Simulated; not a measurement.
```xyz
7
Lattice="2.864 0.000 0.000 0.000 2.864 0.000 0.000 0.000 30.150" Properties=species:S:1:pos:R:3 subject="Work function of Al(100): what the settings cost and change" method="plane-wave DFT, PBE, built-in PAW" program="unnamed code" settings_of_one_run="metal Al, face 100, setting cutoff 200 eV" cost="13 runs, 4 min in all on 2 threads of Arm Neoverse N1, shared host (the runs of this entry)" notes="The program’s warnings: cutoff below recommended, model core unresolved on the dense grid and xc potential rough in thin density. Against the finest mesh, 21 points along a, the coarser ones are off by -0.34 (2), +0.01 (5) and +0.03 (9) eV. The ladder’s slabs use the tabulated experimental lattice constant (two decimals; a low-temperature value for the alkali metals)." work_function_cutoff_420_ev="4.245 eV" work_function_cutoff_600_ev="4.245 eV" work_function_mesh_2x2="3.884 eV" work_function_fermi_dirac_smearing_0p3_ev="4.287 eV"
Al    0.000    0.000    9.000
Al    1.432    1.432   11.025
Al    0.000    0.000   13.050
Al    1.432    1.432   15.075
Al    0.000    0.000   17.100
Al    1.432    1.432   19.125
Al    0.000    0.000   21.150
```

[Logs are printed without paths, hosts, clocks, repeated set-up lines and the standing remarks that a program may print on its own settings, such as how far it seeks lower states.]

[Hosts, paths, dates, database ids (printed as entryN), source tags and the programs' standing remarks are cut or masked in the printed files.]

[Maps of the electrostatic potential energy from the program leave out the sawtooth potential of an applied field or a dipole correction, so their vacuum need not be flat; planar profiles and work functions include it.]
